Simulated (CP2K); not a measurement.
# Inner-shell spectrum of thiazole, part 2 of 2

Where do the core excitations of thiazole lie (S L₂,₃ and N K edges), and which settings decide that?

CP2K 2026.2; core excitations of thiazole by linear-response TDDFT with core-valence separation.

So far. Step 2 (Geometry): The optimisation converged. Bond lengths (Å): C1–C2 1.375, C1–N5 1.375, C2–S3 1.715, S3–C4 1.733, C4–N5 1.313, C–H 1.085 to 1.088. Step 4 (GW2X correction, S L₂,₃ edge): The lowest line over the strength cut lies at 167.33 eV, against 164.26 eV (PBEh(45%), aug-cc-pVDZ).

### Step 5. N K edge, PBEh(45%), aug-cc-pVDZ

Level of this step: core excitations by linear-response TDDFT with core-valence separation, all-electron GAPW, PBEh(45%) (CP2K).

One atom of each bonding pattern is excited: N5 (bonded to 2 C).

run.inp reads:

```
&GLOBAL
  PROJECT mol
  RUN_TYPE ENERGY
  PRINT_LEVEL LOW
  PREFERRED_DIAG_LIBRARY SCALAPACK
&END GLOBAL
&FORCE_EVAL
  &DFT
    BASIS_SET_FILE_NAME EMSL_BASIS_SETS
    POTENTIAL_FILE_NAME POTENTIAL
    AUTO_BASIS RI_XAS MEDIUM
    CHARGE 0
    &MGRID
      CUTOFF 300
      REL_CUTOFF 50
      NGRIDS 5
    &END MGRID
    &QS
      METHOD GAPW
    &END QS
    &POISSON
      PERIODIC NONE
      PSOLVER WAVELET
    &END POISSON
    &SCF
      SCF_GUESS ATOMIC
      EPS_SCF 1.0E-07
      MAX_SCF 60
    &END SCF
    &XC
      &XC_FUNCTIONAL
        &HYB_GGA_XC_PBEH
          _BETA 0.45
        &END HYB_GGA_XC_PBEH
      &END XC_FUNCTIONAL
      &HF
        FRACTION 0.45
        &MEMORY
          MAX_MEMORY 3000
        &END MEMORY
      &END HF
    &END XC
    &XAS_TDP
      &DONOR_STATES
        DEFINE_EXCITED BY_INDEX
        ATOM_LIST 5
        STATE_TYPES 1s
        N_SEARCH 9
        LOCALIZE
      &END DONOR_STATES
      TAMM_DANCOFF T
      N_EXCITED 30
      GRID N 150 200
      &KERNEL
        RI_REGION 3
        &XC_FUNCTIONAL
          &HYB_GGA_XC_PBEH
            _BETA 0.45
          &END HYB_GGA_XC_PBEH
        &END XC_FUNCTIONAL
        &EXACT_EXCHANGE
          FRACTION 0.45
        &END EXACT_EXCHANGE
      &END KERNEL
    &END XAS_TDP
    &LOCALIZE
    &END LOCALIZE
  &END DFT
  &SUBSYS
    &CELL
      ABC 13 13 13
      PERIODIC NONE
    &END CELL
    &TOPOLOGY
      &CENTER_COORDINATES
      &END CENTER_COORDINATES
    &END TOPOLOGY
    &COORD
      C    -0.638570   -0.744780    0.178838
      C    -0.998119    0.561822   -0.054303
      S     0.407309    1.510084   -0.314854
      C     1.380655    0.093971   -0.093610
      N     0.710609   -1.007384    0.157137
      H    -1.335712   -1.557421    0.374094
      H    -1.991463    0.997499   -0.085188
      H     2.465290    0.146209   -0.162115
    &END COORD
    &KIND C
      BASIS_SET aug-cc-pVDZ
      POTENTIAL ALL
    &END KIND
    &KIND S
      BASIS_SET aug-cc-pVDZ
      POTENTIAL ALL
    &END KIND
    &KIND N
      BASIS_SET aug-cc-pVDZ
      POTENTIAL ALL
    &END KIND
    &KIND H
      BASIS_SET aug-cc-pVDZ
      POTENTIAL ALL
    &END KIND
  &END SUBSYS
&END FORCE_EVAL
```

The run is started by

```bash
OMP_NUM_THREADS=2 cp2k.psmp -i run.inp -o run.out
```

Numbers of over 12 decimals in the logs are rounded to 6 here.

Output:

```text
 [... SCF ...]
 Total energy:                                              -568.776363
 [...]
  # Start of calculations for donor state of type 1s for atom   5 of kind N
    The following localized MO(s) have been associated with the donor state(s)
    based on the overlap with the components of a minimal STO basis:
                                             Spin   MO index     overlap(sum)
                                                1          2          0.99314
    The next best overlap for spin 1 is 0.00000 for MO with index    1
    Mulliken population analysis retricted to the associated MO(s) yields:
                                                  Spin  MO index     charge
                                                     1         2      0.993
    Calculations done:
    First singlet XAS excitation energy (eV):                395.294257
  !===========================================================================!
  !     End of TDDFPT driven X-rays absorption spectroscopy calculations      !
  !===========================================================================!
 ENERGY| Total FORCE_EVAL ( QS ) energy [hartree]           -568.776363
```

The job ended after 62 s (2 threads of Arm Neoverse V1, shared host; peak memory 1.6 GiB).

146 basis functions. The leading line of an atom is its first one with 35 % of the strongest within 2.5 eV of its lowest line over the strength cut. The first lines with a strength over 0.0015, states within 0.01 eV together:

| atom | energy (eV) | states | strength, one atom |
| --- | --- | --- | --- |
| N5 (bonded to 2 C) | 395.29 | 1 | 0.0493 |
|  | 398.23 | 1 | 0.0063 |
|  | 399.18 | 1 | 0.0081 |
|  | 400.26 | 1 | 0.0033 |
|  | 401.09 | 1 | 0.0018 |
|  | 402.04 | 1 | 0.0058 |
|  | 402.38 | 1 | 0.0017 |

On this uncorrected scale the thresholds (GW2X ionisation energy less its shift, from the run below) lie at N5 400.8 eV; lines above them are discretised continuum.

Broadened with Gaussians of full width 0.5 eV, alike atoms added (oscillator strength per eV; rows of zeros left out):

| E (eV) | sum |
| --- | --- |
| 394.75 | 0.004 |
| 395.00 | 0.036 |
| 395.25 | 0.090 |
| 395.50 | 0.058 |
| 395.75 | 0.009 |
| 397.75 | 0.001 |
| 398.00 | 0.007 |
| 398.25 | 0.012 |
| 398.50 | 0.005 |
| 398.75 | 0.003 |
| 399.00 | 0.011 |
| 399.25 | 0.015 |
| 399.50 | 0.006 |
| 399.75 | 0.001 |
| 400.00 | 0.004 |
| 400.25 | 0.007 |
| 400.50 | 0.006 |
| 400.75 | 0.003 |
| 401.00 | 0.004 |
| 401.25 | 0.003 |
| 401.50 | 0.001 |
| 401.75 | 0.004 |
| 402.00 | 0.012 |
| 402.25 | 0.015 |
| 402.50 | 0.015 |
| 402.75 | 0.009 |
| 403.00 | 0.005 |
| 403.25 | 0.013 |
| 403.50 | 0.023 |
| 403.75 | 0.023 |
| 404.00 | 0.016 |
| 404.25 | 0.005 |
| 404.50 | 0.005 |
| 404.75 | 0.015 |
| 405.00 | 0.024 |
| 405.25 | 0.043 |
| 405.50 | 0.035 |
| 405.75 | 0.014 |
| 406.00 | 0.010 |

### Step 6. GW2X correction, N K edge

Changed: GW2X switched on. The orbitals of the earlier run with this functional and basis are copied in, so most of the SCF is skipped.

Changes to run.inp since step 5:

```diff
@@ -25,3 +25,3 @@
     &SCF
-      SCF_GUESS ATOMIC
+      SCF_GUESS RESTART
       EPS_SCF 1.0E-07
@@ -64,2 +64,4 @@
       &END KERNEL
+      &GW2X
+      &END GW2X
     &END XAS_TDP
```

Output:

```text
 [... SCF ...]
 Total energy:                                              -568.776363
 [...]
  # Start of calculations for donor state of type 1s for atom   5 of kind N
    The following localized MO(s) have been associated with the donor state(s)
    based on the overlap with the components of a minimal STO basis:
                                             Spin   MO index     overlap(sum)
                                                1          2          0.99314
[...]
4                        0.000067
      Final GW2X shift for this donor MO (eV):   4.733592
    Calculations done:
    First singlet XAS excitation energy (eV):                400.027850
    Ionization potentials for XPS (GW2X):                    405.578393
  !===========================================================================!
  !     End of TDDFPT driven X-rays absorption spectroscopy calculations      !
  !===========================================================================!
 ENERGY| Total FORCE_EVAL ( QS ) energy [hartree]           -567.317515
```

Elapsed: 21 s, on 2 threads; peak memory 1.5 GiB; 33 s of CPU time.

The closing ENERGY line (-567.318 Ha) differs from the SCF total energy (-568.776 Ha); it is printed after the GW2X step and isn't used here.

Against PBEh(45%) in aug-cc-pVDZ, the leading line moves by +4.74 eV, to 400.03 eV.

| atom | GW2X shift (eV) | core ionisation energy (eV) | leading line (eV) | term value (eV) |
| --- | --- | --- | --- | --- |
| N5 | 4.73 | 405.58 | 400.03 | 5.55 |

### Step 7. Another functional, S L₂,₃ edge

Changed: functional from PBEh(45%) to PBE.

run.inp reads:

```
&GLOBAL
  PROJECT mol
  RUN_TYPE ENERGY
  PRINT_LEVEL LOW
  PREFERRED_DIAG_LIBRARY SCALAPACK
&END GLOBAL
&FORCE_EVAL
  &DFT
    BASIS_SET_FILE_NAME EMSL_BASIS_SETS
    POTENTIAL_FILE_NAME POTENTIAL
    AUTO_BASIS RI_XAS MEDIUM
    CHARGE 0
    &MGRID
      CUTOFF 300
      REL_CUTOFF 50
      NGRIDS 5
    &END MGRID
    &QS
      METHOD GAPW
    &END QS
    &POISSON
      PERIODIC NONE
      PSOLVER WAVELET
    &END POISSON
    &SCF
      SCF_GUESS ATOMIC
      EPS_SCF 1.0E-07
      MAX_SCF 60
    &END SCF
    &RELATIVISTIC
      METHOD ZORA
      ZORA_TYPE MP
      TRANSFORMATION ATOM
    &END RELATIVISTIC
    &XC
      &XC_FUNCTIONAL
        &PBE
        &END PBE
      &END XC_FUNCTIONAL
    &END XC
    &XAS_TDP
      &DONOR_STATES
        DEFINE_EXCITED BY_INDEX
        ATOM_LIST 3
        STATE_TYPES 2p
        N_SEARCH 9
        LOCALIZE
      &END DONOR_STATES
      TAMM_DANCOFF T
      N_EXCITED 16
      EXCITATIONS RCS_SINGLET
      EXCITATIONS RCS_TRIPLET
      SOC
      GRID S 150 200
      &KERNEL
        RI_REGION 3
        &XC_FUNCTIONAL
          &PBE
          &END PBE
        &END XC_FUNCTIONAL
      &END KERNEL
    &END XAS_TDP
    &LOCALIZE
    &END LOCALIZE
  &END DFT
  &SUBSYS
    &CELL
      ABC 13 13 13
      PERIODIC NONE
    &END CELL
    &TOPOLOGY
      &CENTER_COORDINATES
      &END CENTER_COORDINATES
    &END TOPOLOGY
    &COORD
      C    -0.638570   -0.744780    0.178838
      C    -0.998119    0.561822   -0.054303
      S     0.407309    1.510084   -0.314854
      C     1.380655    0.093971   -0.093610
      N     0.710609   -1.007384    0.157137
      H    -1.335712   -1.557421    0.374094
      H    -1.991463    0.997499   -0.085188
      H     2.465290    0.146209   -0.162115
    &END COORD
    &KIND C
      BASIS_SET aug-cc-pVDZ
      POTENTIAL ALL
    &END KIND
    &KIND S
      BASIS_SET aug-cc-pVDZ
      POTENTIAL ALL
    &END KIND
    &KIND N
      BASIS_SET aug-cc-pVDZ
      POTENTIAL ALL
    &END KIND
    &KIND H
      BASIS_SET aug-cc-pVDZ
      POTENTIAL ALL
    &END KIND
  &END SUBSYS
&END FORCE_EVAL
```

Output:

```text
 [... SCF ...]
 Total energy:                                              -570.339980
 [...]
  # Start of calculations for donor state of type 2p for atom   3 of kind S
    The following localized MO(s) have been associated with the donor state(s)
    based on the overlap with the components of a minimal STO basis:
                                             Spin   MO index     overlap(sum)
                                                1          7          1.29804
[...]
1         9      1.000
    Calculations done:
    First singlet XAS excitation energy (eV):                155.110782
    First triplet XAS excitation energy (eV):                154.908187
    First SOC XAS excitation energy (eV):                    154.579017
  !===========================================================================!
  !     End of TDDFPT driven X-rays absorption spectroscopy calculations      !
  !===========================================================================!
 ENERGY| Total FORCE_EVAL ( QS ) energy [hartree]           -570.339980
```

The job ended after 47 s (2 threads; peak memory 1.1 GiB; 73 s of CPU time).

The lowest line over the strength cut lies at 155.85 eV, against 164.26 eV (PBEh(45%), aug-cc-pVDZ).

### Step 8. Another functional, N K edge

Changed: functional from PBEh(45%) to PBE0.

Changes to run.inp since step 5:

```diff
@@ -32,3 +32,2 @@
         &HYB_GGA_XC_PBEH
-          _BETA 0.45
         &END HYB_GGA_XC_PBEH
@@ -36,3 +35,3 @@
       &HF
-        FRACTION 0.45
+        FRACTION 0.25
         &MEMORY
@@ -57,3 +56,2 @@
           &HYB_GGA_XC_PBEH
-            _BETA 0.45
           &END HYB_GGA_XC_PBEH
@@ -61,3 +59,3 @@
         &EXACT_EXCHANGE
-          FRACTION 0.45
+          FRACTION 0.25
         &END EXACT_EXCHANGE
```

Output:

```text
 [... SCF ...]
 Total energy:                                              -568.741602
 [...]
  # Start of calculations for donor state of type 1s for atom   5 of kind N
    The following localized MO(s) have been associated with the donor state(s)
    based on the overlap with the components of a minimal STO basis:
                                             Spin   MO index     overlap(sum)
                                                1          2          0.99170
    The next best overlap for spin 1 is 0.00000 for MO with index    1
    Mulliken population analysis retricted to the associated MO(s) yields:
                                                  Spin  MO index     charge
                                                     1         2      0.991
    Calculations done:
    First singlet XAS excitation energy (eV):                388.665744
  !===========================================================================!
  !     End of TDDFPT driven X-rays absorption spectroscopy calculations      !
  !===========================================================================!
 ENERGY| Total FORCE_EVAL ( QS ) energy [hartree]           -568.741602
```

Run time: 59 s. Hardware: 2 threads; peak memory 1.6 GiB.

Against PBEh(45%) in aug-cc-pVDZ, the leading line moves by -6.62 eV, to 388.67 eV; the strength of N5's goes from 0.0493 to 0.0324. The next line of N5 over the strength cut lies 1.77 eV higher, against 2.94.

### Step 9. Another basis, S L₂,₃ edge

Changed: basis from aug-cc-pVDZ to pc-1.

run.inp reads:

```
&GLOBAL
  PROJECT mol
  RUN_TYPE ENERGY
  PRINT_LEVEL LOW
  PREFERRED_DIAG_LIBRARY SCALAPACK
&END GLOBAL
&FORCE_EVAL
  &DFT
    BASIS_SET_FILE_NAME EMSL_BASIS_SETS
    POTENTIAL_FILE_NAME POTENTIAL
    AUTO_BASIS RI_XAS MEDIUM
    CHARGE 0
    &MGRID
      CUTOFF 300
      REL_CUTOFF 50
      NGRIDS 5
    &END MGRID
    &QS
      METHOD GAPW
    &END QS
    &POISSON
      PERIODIC NONE
      PSOLVER WAVELET
    &END POISSON
    &SCF
      SCF_GUESS ATOMIC
      EPS_SCF 1.0E-07
      MAX_SCF 60
    &END SCF
    &RELATIVISTIC
      METHOD ZORA
      ZORA_TYPE MP
      TRANSFORMATION ATOM
    &END RELATIVISTIC
    &XC
      &XC_FUNCTIONAL
        &HYB_GGA_XC_PBEH
          _BETA 0.45
        &END HYB_GGA_XC_PBEH
      &END XC_FUNCTIONAL
      &HF
        FRACTION 0.45
        &MEMORY
          MAX_MEMORY 3000
        &END MEMORY
      &END HF
    &END XC
    &XAS_TDP
      &DONOR_STATES
        DEFINE_EXCITED BY_INDEX
        ATOM_LIST 3
        STATE_TYPES 2p
        N_SEARCH 9
        LOCALIZE
      &END DONOR_STATES
      TAMM_DANCOFF T
      N_EXCITED 16
      EXCITATIONS RCS_SINGLET
      EXCITATIONS RCS_TRIPLET
      SOC
      GRID S 150 200
      &KERNEL
        RI_REGION 3
        &XC_FUNCTIONAL
          &HYB_GGA_XC_PBEH
            _BETA 0.45
          &END HYB_GGA_XC_PBEH
        &END XC_FUNCTIONAL
        &EXACT_EXCHANGE
          FRACTION 0.45
        &END EXACT_EXCHANGE
      &END KERNEL
    &END XAS_TDP
    &LOCALIZE
    &END LOCALIZE
  &END DFT
  &SUBSYS
    &CELL
      ABC 13 13 13
      PERIODIC NONE
    &END CELL
    &TOPOLOGY
      &CENTER_COORDINATES
      &END CENTER_COORDINATES
    &END TOPOLOGY
    &COORD
      C    -0.638570   -0.744780    0.178838
      C    -0.998119    0.561822   -0.054303
      S     0.407309    1.510084   -0.314854
      C     1.380655    0.093971   -0.093610
      N     0.710609   -1.007384    0.157137
      H    -1.335712   -1.557421    0.374094
      H    -1.991463    0.997499   -0.085188
      H     2.465290    0.146209   -0.162115
    &END COORD
    &KIND C
      BASIS_SET pc-1
      POTENTIAL ALL
    &END KIND
    &KIND S
      BASIS_SET pc-1
      POTENTIAL ALL
    &END KIND
    &KIND N
      BASIS_SET pc-1
      POTENTIAL ALL
    &END KIND
    &KIND H
      BASIS_SET pc-1
      POTENTIAL ALL
    &END KIND
  &END SUBSYS
&END FORCE_EVAL
```

Output:

```text
 [... SCF ...]
 Total energy:                                              -570.359527
 [...]
  # Start of calculations for donor state of type 2p for atom   3 of kind S
    The following localized MO(s) have been associated with the donor state(s)
    based on the overlap with the components of a minimal STO basis:
                                             Spin   MO index     overlap(sum)
                                                1          7          1.32568
[...]
1         9      1.000
    Calculations done:
    First singlet XAS excitation energy (eV):                164.081409
    First triplet XAS excitation energy (eV):                163.759822
    First SOC XAS excitation energy (eV):                    163.453281
  !===========================================================================!
  !     End of TDDFPT driven X-rays absorption spectroscopy calculations      !
  !===========================================================================!
 ENERGY| Total FORCE_EVAL ( QS ) energy [hartree]           -570.359527
```

Wall time 45 s (2 threads); peak memory 1.2 GiB; 69 s of CPU time.

The lowest line over the strength cut lies at 163.70 eV, against 164.26 eV (PBEh(45%), aug-cc-pVDZ).

| atom | energy (eV) | states | strength, one atom |
| --- | --- | --- | --- |
| S3 (bonded to 2 C) | 163.70 | 3 | 0.0004 |
|  | 163.87 | 1 | 0.0026 |
|  | 164.21 | 1 | 0.0023 |
|  | 164.78 | 2 | 0.0003 |

### Step 10. Another basis, N K edge

Changed: basis from aug-cc-pVDZ to pc-2.

Changes to run.inp since step 5:

```diff
@@ -88,3 +88,3 @@
     &KIND C
-      BASIS_SET aug-cc-pVDZ
+      BASIS_SET pc-2
       POTENTIAL ALL
@@ -92,3 +92,3 @@
     &KIND S
-      BASIS_SET aug-cc-pVDZ
+      BASIS_SET pc-2
       POTENTIAL ALL
@@ -96,3 +96,3 @@
     &KIND N
-      BASIS_SET aug-cc-pVDZ
+      BASIS_SET pc-2
       POTENTIAL ALL
@@ -100,3 +100,3 @@
     &KIND H
-      BASIS_SET aug-cc-pVDZ
+      BASIS_SET pc-2
       POTENTIAL ALL
```

Output:

```text
 [... SCF ...]
 Total energy:                                              -568.830558
 [...]
  # Start of calculations for donor state of type 1s for atom   5 of kind N
    The following localized MO(s) have been associated with the donor state(s)
    based on the overlap with the components of a minimal STO basis:
                                             Spin   MO index     overlap(sum)
                                                1          2          0.99880
    The next best overlap for spin 1 is 0.00000 for MO with index    1
    Mulliken population analysis retricted to the associated MO(s) yields:
                                                  Spin  MO index     charge
                                                     1         2      0.999
    Calculations done:
    First singlet XAS excitation energy (eV):                394.820507
  !===========================================================================!
  !     End of TDDFPT driven X-rays absorption spectroscopy calculations      !
  !===========================================================================!
 ENERGY| Total FORCE_EVAL ( QS ) energy [hartree]           -568.830558
```

It took 74 s on 2 threads; peak memory 2.1 GiB; 2.1 min of CPU time.

Against PBEh(45%) in aug-cc-pVDZ, the leading line moves by -0.47 eV, to 394.82 eV; the strength of N5's goes from 0.0493 to 0.0521.

| atom | energy (eV) | states | strength, one atom |
| --- | --- | --- | --- |
| N5 (bonded to 2 C) | 394.82 | 1 | 0.0521 |
|  | 397.77 | 1 | 0.0069 |
|  | 398.73 | 1 | 0.0096 |
|  | 400.80 | 1 | 0.0017 |

### Step 11. The S L₂,₃ edge level by level

| level | exact exchange (%) | S3 (eV) |
| --- | --- | --- |
| PBE | 0 | 154.8 |
| PBEh(45%) | 45 | 164.6 |
| PBEh(45%) + GW2X | 45 | 167.7 |

First maxima of the broadened partial spectra.

### Step 12. The N K edge level by level

| level | exact exchange (%) | N5 (eV) |
| --- | --- | --- |
| PBE0 | 25 | 388.67 |
| PBEh(45%) | 45 | 395.29 |
| PBEh(45%) + GW2X | 45 | 400.03 |

Leading lines.

### Step 13. Outcome

- N 1s ionisation energy, PBEh(45%) + GW2X: N5 405.58 eV
- S L₂,₃ edge, leading lines, PBEh(45%) + GW2X: S3 167.59 eV
- N K edge, leading lines, PBEh(45%) + GW2X: N5 400.03 eV

At the N K edge the leading line of N5 moves from 388.7 eV (PBE0) to 395.3 eV (PBEh(45%)); with GW2X it lies at 400.0 eV (PBEh(45%)). Lines are vertical, at one geometry, with no vibrational structure. GW2X ionisation energies and lines can be off by 1 to 2 eV either way, and a good line position may hide errors that cancel. Rydberg lines, and the discretised continuum above threshold, depend on the basis and the box.

[Banner, clock and machine lines of the logs are left out without a mark of their own.]

[Logs are printed without paths, hosts, clocks, repeated set-up lines and the standing remarks that a program may print on its own settings, such as how far it seeks lower states.]

[Hosts, paths, dates, database ids (printed as entryN), source tags and the programs' standing remarks are cut or masked in the printed files.]
